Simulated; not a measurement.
# 1T-SnSTe bilayer, AA: dipole of the cell against applied field, fitted and tested on a withheld row

System: 1T-SnSTe bilayer, AA, 2 Te, 2 Sn and 2 S in the cell. Cell as run: a = 3.886, b = 3.886, c = 27.621 Å, angles 90.0, 90.0, 120.0°, 6 atoms. From the study “1T-SnSTe bilayer (AA) in a perpendicular field”.

Method: plane-wave DFT, r2SCAN-D4, built-in PAW; response to a field along the normal, atoms held. The program's warnings: xc potential rough in thin density. There is no gap over 0.03 eV, with or without the field. Spin-orbit coupling is left out, which matters for the bands of elements this heavy.

Computed values, one withheld:

| applied field (V/Å) | dipole of the cell (e·Å) |
| --- | --- |
| -0.25 | -0.2670 |
| -0.03 | -0.0820 |
| 0 | -0.0568 |
| 0.03 | -0.0316 |
| 0.15 | ? |
| 0.25 | 0.1533 |

Q: Choose a law, fit it, and give the withheld dipole of the cell (applied field = 0.15 V/Å).

**Law.** In a weak field the induced dipole is proportional to the field, so the points should lie on a straight line whose intercept is the permanent dipole. In symbols, p = c0 + c1 F, with dipole of the cell in e·Å.

**Fit.** Least squares on 5 rows: the means are 0 for F and -0.05682 for the value; the sums about the means are Sxx = 0.1268 and Sxy = 0.106587. So c1 = Sxy/Sxx = 0.840591 and c0 = -0.05682 − c1 × 0 = -0.05682.

| applied field (V/Å) | computed | fit | computed − fit |
| --- | --- | --- | --- |
| -0.25 | -0.2670 | -0.26697 | -0.00003 |
| -0.03 | -0.0820 | -0.08204 | 0.00004 |
| 0 | -0.0568 | -0.05682 | 0.00002 |
| 0.03 | -0.0316 | -0.03160 | 0.00000 |
| 0.25 | 0.1533 | 0.15333 | -0.00003 |

The slope, 0.841 e Å²/V, is the response of the cell; times 14.40 eV Å it is a polarisability volume α of 12.1 Å³. Over the cell's area of 13.08 Å², 4πα/A = 11.6 Å, which in a slab model is d (1 − 1/ε).

**Prediction.** At applied field = 0.15 V/Å the law predicts 0.06927 e·Å. The computed value is 0.0692 e·Å, within one unit of its last digit of the prediction. The row lies between fitted rows, so this is an interpolation. The miss is of the size of the rounding of the printed values.

Wall times in the study that this comes from, which may hold more runs than are used here (r2SCAN-D4, SnTeS, 6 atoms, k-mesh 12×12×1, cutoff 500 eV), all on 4 threads of Arm Neoverse V2, shared host:

| run | runs | wall time |
| --- | --- | --- |
| SCF, bands and DOS | 2 | 42 s each |
| SCF and bands | 4 | 31 to 34 s each |

[Hosts, paths, dates, database ids (printed as entryN), source tags and the programs' standing remarks are cut or masked in the printed files.]

[Maps of the electrostatic potential energy from the program leave out the sawtooth potential of an applied field or a dipole correction, so their vacuum need not be flat; planar profiles and work functions include it.]
